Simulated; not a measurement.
# Scatterers in a linear Si chain

Which defect blocks the current most, and in which spin?

Calculated with an electronic-structure code; DFT RPBE, plane waves, PAW; relaxation of a chain's period, in the first sound run; inputs show where later runs differ.

### 1. Set-up

The cell holds 1 atom: 1 Si. Cell: a = 7.500 Å, b = 7.500 Å, c = 2.065 Å, α = 90.0°, β = 90.0°, γ = 90.0°. Vacuum lies along a and b. The structure's axis is c.

### 2. The relaxed wire

Band widths follow the bond lengths, so the chain is relaxed first. The atoms and the third cell vector are free; the box across stays fixed as vacuum. Moments are seeded so that a magnetic state can form if it lies lower. A Fermi-Dirac smearing is set since the result may be a metal. The pressure printed is a third of the stress's trace over the whole box, vacuum included; only the stress along the axis is relaxed.

input.yaml reads:

```yaml
crystal:
  lattice:
    - [7.5, 0.0, 0.0]
    - [0.0, 7.5, 0.0]
    - [0.0, 0.0, 2.0646]
  atoms:
    - { symbol: Si, position: [0.5, 0.5, 0.0], spin: 0.3 }
magnetization:
  spin_polarized: true
kpoints:
  mp_grid: { grid: [1, 1, 39] }
scf:
  occupations: { method: fermi_dirac, width: 0.05 }
hamiltonian:
  xc: rpbe
relax:
  cell: { fix: [a, b, alpha, beta, gamma] }
  max_steps: 60
```

Run with:

```
$ dft run input.yaml --threads 4 --pin off --max-ram 8192MiB --backend cpu --events-out ev --progress --plain --runs-dir out
```

Numbers of over 12 decimals in the logs are rounded to 6 here.

What it wrote:

```text
Engine: dft, aarch64-unknown-linux-gnu
Pseudopotentials: kind: paw
Pseudopotential: Si, paw, valence charge 4, recommended cutoff 420 eV (normal), Si.paw
Functional definition: RPBE
  parameter kappa = 0.804
  parameter beta = 0.066725
  exchange = rpbe_x(kappa = kappa, mu = beta*pi^2/3)
  correlation = pbe_c(beta = beta)
Crystal: 1 atoms, lattice volume = 116.134 Å³
Basis set: ecut = 420 eV, 2279 PW (Γ), exchange–correlation on 108×108×30 points (8 copies of the dense FFT grid, shifted against one another)
Bands: 7, of which v1, the nominal top of the filled ones, is band 2 counted from 1 (1 counted from 0)
Symmetry: 16 space group operations
Space group: P4/mmm (ITA 123), of the structure as read, at distance tolerance 4.9e-5 Å
Magnetic group: BNS 123.339 (UNI 999), of the structure as read, at distance tolerance 4.9e-5 Å
k-points: 20 of 39
Non-local potential: Si, projectors of the file, l = 0: 2, l = 1: 2, l = 2: 2
PAW form: soft (Blöchl's): semilocal exchange-correlation on the pseudo side does not see the compensation charge
PAW frozen core: Si, regenerated for the run's functional, and the local potential with it (the file was generated under x = pbe(κ = 0.804, μ = 0.219515), c = pbe(β = 0.066725))
PAW one-centre angular grid: Si, 110 points (default); XC on 64 Gauss nodes
Initial density: superposition of atomic densities (neutral atoms: chi_scale 0, normalization atom)
Starting moments: Σ|m| = 0.3 μB on 1 of 1 site
Initial wavefunctions: pseudopotential atomic-orbital guess
Functional: x = rpbe, c = pbe(β = 0.066725)
SCF iter   1: F=—  HF=-637.088950 eV  |F-HF|=—  |Δ(HF+E_count)|=         —  Δρ=1.08e-2 (↑8.56e-3 ↓1.08e-2)  dr2=5.22e-1  dr2_m=4.86e-3  M=0.114 μB ∫|m|=0.114 μB  β_m=0.30  ethr=3.10e-3  ⟨swp⟩=6.4  Hψ=3093  notcnv=0
preconditioner: auto → LDOS  [metal: Δε(μ)=0.043 eV  Ē_g=8.889 eV  σ=0.050 eV  W_gap=0.21  n_scr=8 (ndim 8)  ℏωp=5.9 eV  f_vac=0.507  D(μ)=1.17/eV (n_scr^D=8)]
spin=Collinear: LDOS preconditioning applied to the charge; magnetization (m = ρ↑ − ρ↓) channel mixes plain (no charge-response kernel on spin).
SCF iter   2: F=—  HF=-636.981695 eV  |F-HF|=—  |Δ(HF+E_count)|=   1.07e-1  Δρ=7.26e-3 (↑5.50e-3 ↓7.26e-3)  dr2=2.36e-1  dr2_m=3.42e-3  M=0.085 μB ∫|m|=0.085 μB  β_m=0.30  ethr=3.10e-3  ⟨swp⟩=1.9  Hψ=712  notcnv=0  defer=19
preconditioner: auto → none  [insulator: Δε(μ)=0.111 eV  Ē_g=8.929 eV  σ=0.050 eV  W_gap=0.50  n_scr=8 (ndim 8)  ℏωp=6.0 eV  f_vac=0.525  D(μ)=0.92/eV (n_scr^D=8)  ε∞_Penn≈1.5]
SCF iter   3: F=—  HF=-636.895376 eV  |F-HF|=—  |Δ(HF+E_count)|=   8.63e-2  Δρ=2.12e-3 (↑2.12e-3 ↓1.79e-3)  dr2=6.23e-3  dr2_m=2.16e-3  M=0.065 μB ∫|m|=0.066 μB  β_m=0.30  ethr=3.10e-3  ⟨swp⟩=2.5  Hψ=525  notcnv=0  defer=19
SCF iter   4: F=—  HF=-636.901176 eV  |F-HF|=—  |Δ(HF+E_count)|=   5.80e-3  Δρ=1.41e-3 (↑1.03e-3 ↓1.41e-3)  dr2=2.07e-3  dr2_m=1.28e-3  M=0.055 μB ∫|m|=0.056 μB  β_m=0.30  ethr=1.56e-4  ⟨swp⟩=2.8  Hψ=512  notcnv=0  defer=20
SCF iter   5: F=—  HF=-636.903469 eV  |F-HF|=—  |Δ(HF+E_count)|=   2.29e-3  Δρ=8.62e-4 (↑8.62e-4 ↓8.32e-4)  dr2=1.48e-5  dr2_m=7.60e-4  M=0.048 μB ∫|m|=0.049 μB  β_m=0.30  ethr=5.19e-5  ⟨swp⟩=2.6  Hψ=506  notcnv=0  defer=20
SCF iter   6: F=—  HF=-636.904205 eV  |F-HF|=—  |Δ(HF+E_count)|=   7.36e-4  Δρ=6.64e-4 (↑6.64e-4 ↓6.50e-4)  dr2=4.27e-6  dr2_m=4.58e-4  M=0.042 μB ∫|m|=0.044 μB  β_m=0.30  ethr=3.70e-7  ⟨swp⟩=2.5  Hψ=450  notcnv=0  defer=20
SCF iter   7: F=—  HF=-636.904659 eV  |F-HF|=—  |Δ(HF+E_count)|=   4.54e-4  Δρ=5.16e-4 (↑5.13e-4 ↓5.16e-4)  dr2=2.04e-7  dr2_m=2.82e-4  M=0.038 μB ∫|m|=0.040 μB  β_m=0.30  ethr=1.07e-7  ⟨swp⟩=2.1  Hψ=399  notcnv=0  defer=20
Mixer restart at iter 7: flushing history
spin-set hold released at iteration 7 (site moments contracting): the magnetisation degrees of freedom join the quasi-Newton model from the next iteration; the mixer history was flushed
SCF iter   8: F=—  HF=-636.904934 eV  |F-HF|=—  |Δ(HF+E_count)|=   2.76e-4  Δρ=4.09e-4 (↑4.09e-4 ↓4.09e-4)  dr2=5.47e-8  dr2_m=1.78e-4  M=0.034 μB ∫|m|=0.036 μB  β_m=0.57  ethr=5.09e-9  ⟨swp⟩=2.8  Hψ=398  notcnv=0  defer=20
SCF iter   9: F=—  HF=-636.905457 eV  |F-HF|=—  |Δ(HF+E_count)|=   5.22e-4  Δρ=1.29e-4 (↑1.28e-4 ↓1.29e-4)  dr2=9.39e-9  dr2_m=1.76e-5  M=0.018 μB ∫|m|=0.020 μB  β_m=0.82  ethr=1.37e-9  ⟨swp⟩=4.1  Hψ=516  notcnv=0  defer=20
SCF iter  10: F=—  HF=-636.905615 eV  |F-HF|=—  |Δ(HF+E_count)|=   1.58e-4  Δρ=4.60e-5 (↑4.60e-5 ↓4.54e-5)  dr2=9.94e-8  dr2_m=2.21e-6  M=0.007 μB ∫|m|=0.008 μB  β_m=0.91  ethr=2.35e-10  ⟨swp⟩=4.8  Hψ=582  notcnv=0  defer=20
SCF iter  11: F=—  HF=-636.905635 eV  |F-HF|=—  |Δ(HF+E_count)|=   1.96e-5  Δρ=3.58e-6 (↑3.58e-6 ↓2.74e-6)  dr2=8.58e-8  dr2_m=3.60e-9  M=0.000 μB ∫|m|=0.000 μB  β_m=0.78  ethr=2.35e-10  ⟨swp⟩=6.4  Hψ=852  notcnv=0
SCF iter  12: F=—  HF=-636.905635 eV  |F-HF|=—  |Δ(HF+E_count)|=   8.71e-9  Δρ=9.28e-7 (↑7.12e-7 ↓9.28e-7)  dr2=2.48e-10  dr2_m=6.76e-10  M=0.000 μB ∫|m|=0.000 μB  β_m=0.88  ethr=2.35e-10  ⟨swp⟩=4.2  Hψ=658  notcnv=0
SCF iter  13: F=—  HF=-636.905635 eV  |F-HF|=—  |Δ(HF+E_count)|=   5.45e-9  Δρ=1.86e-7 (↑1.86e-7 ↓1.37e-7)  dr2=5.17e-12  dr2_m=2.72e-11  M=0.000 μB ∫|m|=0.000 μB  β_m=0.94  ethr=6.20e-12  ⟨swp⟩=3.2  Hψ=575  notcnv=0
SCF iter  14: F=-636.905635 eV  HF=-636.905635 eV  |F-HF|=2.05e-12  |Δ(HF+E_count)|=  1.89e-10  Δρ=2.18e-8 (↑2.06e-8 ↓2.18e-8)  dr2=3.49e-14  dr2_m=4.68e-13  M=0.000 μB ∫|m|=0.000 μB  ethr=1.00e-12  ⟨swp⟩=2.5  Hψ=501  notcnv=0
WARN: the starting moments were not kept: the SCF closed with an absolute magnetisation of 1.3e-6 μB, where they sum to 0.3 μB in size (1 site). That is at most 0.1 of that sum. Measured as dr2_m measures the in/out step, that magnetisation stands 3.0e-13 eV from none, at or under the dr2_threshold of 1.0e-7 eV: it is no larger than a step whose dr2_m would equal this threshold. The system may hold no moment; this SC [...]
SCF 1 converged in 14 iterations: F = -636.905635 eV  dr2 = 3.49e-14
  greatest PAW one-centre occupation: 0.640 electrons in one spin orbital (limit 2), on the Si atom at site 0 (counted from 0), in its partial waves of l = 0
relax step   1: F+E_penalty+E_count = -636.90563462 eV  Δ(F+E_penalty+E_count) = +0.000e0 eV  max|allowed force component| = 0.000e0 eV/Å  Δτ_max = 0.0000 Å  P = +1.216 GPa  Ω = 116.134 Å³  fix = [a, b, alpha, beta, gamma]  reactions: a +0.163, b +0.163 GPa  (14 SCF iters, dr2 threshold 1.00e-7 eV, accepted)
Crystal: 1 atoms, lattice volume = 118.810 Å³
Basis set: ecut = 420 eV, 2335 PW (Γ), exchange–correlation on 108×108×30 points (8 copies of the dense FFT grid, shifted against one another)
[...]
SCF 3 converged in 8 iterations: F = -637.005380 eV  dr2 = 2.95e-11
  greatest PAW one-centre occupation: 0.683 electrons in one spin orbital (limit 2), on the Si atom at site 0 (counted from 0), in its partial waves of l = 0
relax step   3: F+E_penalty+E_count = -637.00537999 eV  Δ(F+E_penalty+E_count) = -5.281e-2 eV  max|allowed force component| = 0.000e0 eV/Å  Δτ_max = 0.0000 Å  P = +0.222 GPa  Ω = 124.471 Å³  energy of the carried Pulay correction = -1.184e-4 eV  fix = [a, b, alpha, beta, gamma]  reactions: a +0.159, b +0.159 GPa  (8 SCF iters, dr2 threshold 1.00e-7 eV, accepted)
[...]
relax step   4: F+E_penalty+E_count = -637.00714404 eV  Δ(F+E_penalty+E_count) = -1.764e-3 eV  max|allowed force component| = 0.000e0 eV/Å  Δτ_max = 0.0000 Å  P = +0.167 GPa  Ω = 125.519 Å³  energy of the carried Pulay correction = -1.324e-4 eV  fix = [a, b, alpha, beta, gamma]  reactions: a +0.158, b +0.158 GPa  (8 SCF iters, dr2 threshold 1.00e-7 eV, accepted)
[...]
relax step   5: F+E_penalty+E_count = -637.00675094 eV  Δ(F+E_penalty+E_count) = +3.931e-4 eV  max|allowed force component| = 0.000e0 eV/Å  Δτ_max = 0.0000 Å  P = -0.017 GPa  Ω = 126.711 Å³  energy of the carried Pulay correction = -1.480e-4 eV  fix = [a, b, alpha, beta, gamma]  (8 SCF iters, dr2 threshold 8.66e-8 eV, rejected (line search))
[...]
relax step   6: F+E_penalty+E_count = -637.00745789 eV  Δ(F+E_penalty+E_count) = -3.138e-4 eV  max|allowed force component| = 0.000e0 eV/Å  Δτ_max = 0.0000 Å  P = +0.124 GPa  Ω = 125.921 Å³  energy of the carried Pulay correction = -1.377e-4 eV  fix = [a, b, alpha, beta, gamma]  reactions: a +0.158, b +0.158 GPa  (7 SCF iters, accepted)
[...]
relax step   7: F+E_penalty+E_count = -637.00747928 eV  Δ(F+E_penalty+E_count) = -2.139e-5 eV  max|allowed force component| = 0.000e0 eV/Å  Δτ_max = 0.0000 Å  P = +0.103 GPa  Ω = 126.064 Å³  energy of the carried Pulay correction = -1.396e-4 eV  fix = [a, b, alpha, beta, gamma]  reactions: a +0.158, b +0.158 GPa  (6 SCF iters, dr2 threshold 8.05e-9 eV, accepted)
Initial wavefunctions: pseudopotential atomic-orbital guess (no wavefunctions were taken with the density)
iter 1 solved again at ethr=1.74e-6 eV; its pass at ethr=3.10e-3 eV (dr2=6.98e-5 eV) is discarded
SCF iter   1: F=—  HF=-637.008055 eV  |F-HF|=—  |Δ(HF+E_count)|=         —  Δρ=2.60e-5 (↑2.60e-5 ↓2.60e-5)  dr2=2.99e-7  dr2_m=1.80e-12  M=-0.000 μB ∫|m|=0.000 μB  β_m=0.30  ethr=1.74e-6  ⟨swp⟩=2.7  Hψ=3778  notcnv=0
eigensolver tolerance schedule: the retry pair's looser diagonalisation over-reported the residual by 232.29 of it (diagonalisation noise at 0.15 of the residual, at the tolerance the schedule requests for it); recorded, not acted on — ethr = c·dr2/N_el stays at c = 1.0e-1
preconditioner: auto → none  [insulator: Δε(μ)=0.305 eV  Ē_g=9.357 eV  σ=0.050 eV  W_gap=0.76  n_scr=8 (ndim 8)  ℏωp=6.6 eV  f_vac=0.558  D(μ)=0.86/eV (n_scr^D=4)  ε∞_Penn≈1.5]
SCF iter   2: F=—  HF=-637.008056 eV  |F-HF|=—  |Δ(HF+E_count)|=   4.89e-7  Δρ=1.84e-5 (↑1.84e-5 ↓1.84e-5)  dr2=1.50e-7  dr2_m=1.36e-12  M=-0.000 μB ∫|m|=0.000 μB  β_m=0.65  ethr=7.48e-9  ⟨swp⟩=2.2  Hψ=356  notcnv=0
SCF iter   3: F=—  HF=-637.008057 eV  |F-HF|=—  |Δ(HF+E_count)|=   1.46e-6  Δρ=9.28e-7 (↑9.28e-7 ↓9.19e-7)  dr2=4.54e-9  dr2_m=2.11e-13  M=-0.000 μB ∫|m|=0.000 μB  β_m=0.51  ethr=3.74e-9  ⟨swp⟩=2.0  Hψ=366  notcnv=0
SCF iter   4: F=—  HF=-637.008057 eV  |F-HF|=—  |Δ(HF+E_count)|=  4.41e-11  Δρ=5.69e-7 (↑5.69e-7 ↓5.60e-7)  dr2=1.54e-9  dr2_m=1.78e-13  M=-0.000 μB ∫|m|=0.000 μB  β_m=0.76  ethr=1.13e-10  ⟨swp⟩=1.0  Hψ=280  notcnv=0
SCF iter   5: F=—  HF=-637.008057 eV  |F-HF|=—  |Δ(HF+E_count)|=  8.52e-10  Δρ=4.34e-8 (↑4.25e-8 ↓4.34e-8)  dr2=7.85e-12  dr2_m=5.28e-14  M=-0.000 μB ∫|m|=0.000 μB  β_m=0.88  ethr=3.84e-11  ⟨swp⟩=2.0  Hψ=358  notcnv=0
SCF iter   6: F=—  HF=-637.008058 eV  |F-HF|=—  |Δ(HF+E_count)|=   1.21e-6  Δρ=2.81e-8 (↑2.59e-8 ↓2.81e-8)  dr2=1.08e-11  dr2_m=1.47e-14  M=-0.000 μB ∫|m|=0.000 μB  β_m=0.88  ethr=1.00e-12  ⟨swp⟩=3.1  Hψ=456  notcnv=0
SCF iter   7: F=-637.008058 eV  HF=-637.008058 eV  |F-HF|=7.84e-11  |Δ(HF+E_count)|=  7.90e-11  Δρ=1.97e-8 (↑1.64e-8 ↓1.97e-8)  dr2=3.19e-12  dr2_m=9.51e-15  M=-0.000 μB ∫|m|=0.000 μB  ethr=1.00e-12  ⟨swp⟩=4.0  Hψ=950  notcnv=0
the starting moments were not kept: the SCF closed with an absolute magnetisation of 2.8e-7 μB, where they sum to 0.3 μB in size (1 site). That is at most 0.1 of that sum. Measured as dr2_m measures the in/out step, that magnetisation stands 9.9e-15 eV from none, at or under the dr2_threshold of 1.0e-11 eV: it is no larger than a step whose dr2_m would equal this threshold.
SCF 8 converged in 7 iterations: F = -637.008058 eV  dr2 = 3.19e-12
relax step   8: F+E_penalty+E_count = -637.00805836 eV  Δ(F+E_penalty+E_count) = -5.791e-4 eV  max|allowed force component| = 0.000e0 eV/Å  Δτ_max = 0.0000 Å  P = +0.110 GPa  Ω = 126.064 Å³  fix = [a, b, alpha, beta, gamma]  reactions: a +0.160, b +0.160 GPa  stress off target by 1.11e-2 GPa on what of the cell is left free  SCF on the basis re-selected at this cell (its energy is not comparable with the rows above)  (7 SCF iters)
basis re-selected at this cell: Δ(F+E_penalty+E_count) = -5.791e-4 eV, ΔP = +0.007 GPa vs the last step (what re-selecting the basis moved, of the pressure what is left beyond the Pulay correction that the steps carried, after the strain that the cell walked since its last selection, with what the two solves' SCF thresholds leave and, on support functions, any second-order correction that the steps lacked; it is no measure of the basis error at this ecutwfc). This SCF's stress stands 1.11e-2 GPa from its target on what of the cell is left free (relax.cell.stress_tol is 5.00e-2 GPa) and its largest allowed force component is 0.00e0 eV/Å (relax.f_tol is 1.00e-2 eV/Å): [rest of the remark cut]
SCF converged after 7 iterations
Magnetization: -0.0000 μB (2.0000 up, 2.0000 down)
Absolute magnetization: 0.0000 μB (∫|ρ↑−ρ↓|, with the PAW one-centre terms)
Spin contamination: 0.0000 ħ² per cell (⟨S²⟩ above its minimum at these occupations)
Per-site moments (μB) at R_I (Å): [(-7.547811655768863e-8, 0.924467)]
Free energy (F): -637.008058 eV
Harris-Foulkes:  -637.008058 eV  (|F-HF|=7.84e-11)
Internal energy: -637.000916 eV  (E = F + TS)
E sigma→0 (E₀):  -637.004487 eV
Entropy (-TS):   -0.007142 eV (-7.142 meV/atom)
Fermi energy:    -3.280561 eV
--- Per-component energies (eV) ---
  E_band       = -28.627860
  E_kinetic    = 36.773039
  E_local      = -171.485012  (includes V_loc(G=0)·N_el)
  E_nonlocal   = 25.848123
  E_hartree    = 62.726305
  E_xc         = -53.178094
  E_vxc        = -43.531612  (∫ρ·V_xc dr)
  E_paw        = -515.194575  (= ΣΔE_a)
  E_vpaw       = -1.685039  (= ΣTr[D̂ρ^β])
  E_aug_tail   = 0.000008  (compensation charges beyond the density's cutoff)
  E_ewald      = -22.466727
  E_core_change = -0.023983  (= ΣΔE_core)
  E_smearing   = -0.007142  (= −TS)
  E_closure    = -0.000000  (closes the sum)
  Σ components = -637.008058   (vs F -637.008058, Δ=0.00e0)
--- Forces (eV/Å), atoms counted from 1 ---
  atom   1  Si     0.00000000     0.00000000     0.00000000
  max |Σ_I F_I| component: 1.58e-30 eV/Å
--- Stress (GPa, compression-positive) ---
        0.159633       0.000000       0.000000
        0.000000       0.159633       0.000000
        0.000000       0.000000       0.011103
  P = ⅓ Tr σ = 0.1101 GPa (1.101 kbar)
--- Relaxed structure (7 steps of the walk, 6 accepted, 1 SCFs on fresh bases) ---
  F+E_penalty+E_count = -637.00805836 eV   max|allowed force component| = 0.000e0 eV/Å   (the final SCF, on the basis selected at the relaxed cell)
  cell:  # Å, volume = 126.0636 Å³
    - [7.5, 0.0, 0.0]
    - [0.0, 7.5, 0.0]
    - [0.0, 0.0, 2.241131]
  atoms:
    - { symbol: Si, position: [0.5, 0.5, 0.0] }
```

Run time: 5.8 s. Hardware: 4 threads of Arm Neoverse V2, shared host; peak memory 0.34 GiB.

The steps of the relaxation:

```
step  energy less that of the first step (eV)  largest force component (eV/Å)  pressure (GPa)  volume (Å³)
   1                                   0.0000                          0.0000            1.22       116.13
   2                                  -0.0469                          0.0000            0.92       118.81
   3                                  -0.0997                          0.0000            0.22       124.47
   4                                  -0.1015                          0.0000            0.17       125.52
   5                                  -0.1011                          0.0000           -0.02       126.71
   6                                  -0.1018                          0.0000            0.12       125.92
   7                                  -0.1018                          0.0000            0.10       126.06
  8*                                  -0.1024                          0.0000            0.11       126.06
```

Relaxation steps marked * repeat the geometry before them on a plane-wave basis chosen anew for their cell, so energy and pressure can jump there. Relaxation step 5 was tried and not accepted.

```
cell as run  before  after  change
      c (Å)   2.065  2.241  +8.6 %
```

The relaxed structure:

```cif
data_structure
_symmetry_space_group_name_H-M 'P 1'
_symmetry_Int_Tables_number 1
_cell_length_a 7.5000
_cell_length_b 7.5000
_cell_length_c 2.2411
_cell_angle_alpha 90.000
_cell_angle_beta 90.000
_cell_angle_gamma 90.000
_cell_volume 126.06
loop_
_atom_site_label
_atom_site_type_symbol
_atom_site_fract_x
_atom_site_fract_y
_atom_site_fract_z
_atom_site_occupancy
Si1 Si 0.50000 0.50000 0.00000 1
```

This step gave:

```
energy at zero smearing    : -637.0045 eV
cell length along the wire : 2.241 Å
```

The cell's length comes to 2.241 Å with no moment.

[end of part 1 of 6]

[Logs are printed without paths, hosts, clocks, repeated set-up lines and the standing remarks that a program may print on its own settings, such as how far it seeks lower states.]

[Hosts, paths, dates, database ids (printed as entryN), source tags and the programs' standing remarks are cut or masked in the printed files.]
